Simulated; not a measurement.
```
! title: Ti2CS2 MXene bilayer (AB) in a perpendicular field
! method: plane-wave DFT, PBE-D3(BJ), built-in PAW (set soft_1); PAW set soft_1 (and 2 further levels or steps)
! program: unnamed code
! settings of one run: cutoff 420 eV, 18×18×1 k-mesh, smearing width 0.02585 eV, 2 layers, stack Ti2CS2 MXene bilayer (AB), PAW set soft 1
! cost: 9 runs, 5.3 min in all on 4 threads of Intel Xeon Platinum 8375C at 2.90GHz (Ice Lake), shared host (the runs of this entry)
! notes: The program’s warnings: xc potential rough in thin density. The main runs have no spin polarisation; a magnetic state could lie lower and would change these results. The MXene’s terminations sit over the metal atoms of its far layer; the site over carbon or nitrogen, which some compounds prefer, was not run.
! gap without field: none
! work function, upper face: 6.13 eV
! equivalent conductor thickness, atoms held: 16.3 Å
CELL_PARAMETERS angstrom
3.16141 0.00000 0.00000
-1.58071 2.73786 0.00000
0.00000 0.00000 32.27667
ATOMIC_POSITIONS crystal
S 0.33333 0.66667 0.27884
Ti 0.66667 0.33333 0.32688
C 0.00000 0.00000 0.36421
Ti 0.33333 0.66667 0.40173
S 0.66667 0.33333 0.44938
S 0.66667 0.33333 0.55062
Ti 0.00000 0.00000 0.59827
C 0.33333 0.66667 0.63579
Ti 0.66667 0.33333 0.67312
S 0.00000 0.00000 0.72116
```

[Logs are printed without paths, hosts, clocks, repeated set-up lines and the standing remarks that a program may print on its own settings, such as how far it seeks lower states.]

[Hosts, paths, dates, database ids (printed as entryN), source tags and the programs' standing remarks are cut or masked in the printed files.]

[Maps of the electrostatic potential energy from the program leave out the sawtooth potential of an applied field or a dipole correction, so their vacuum need not be flat; planar profiles and work functions include it.]
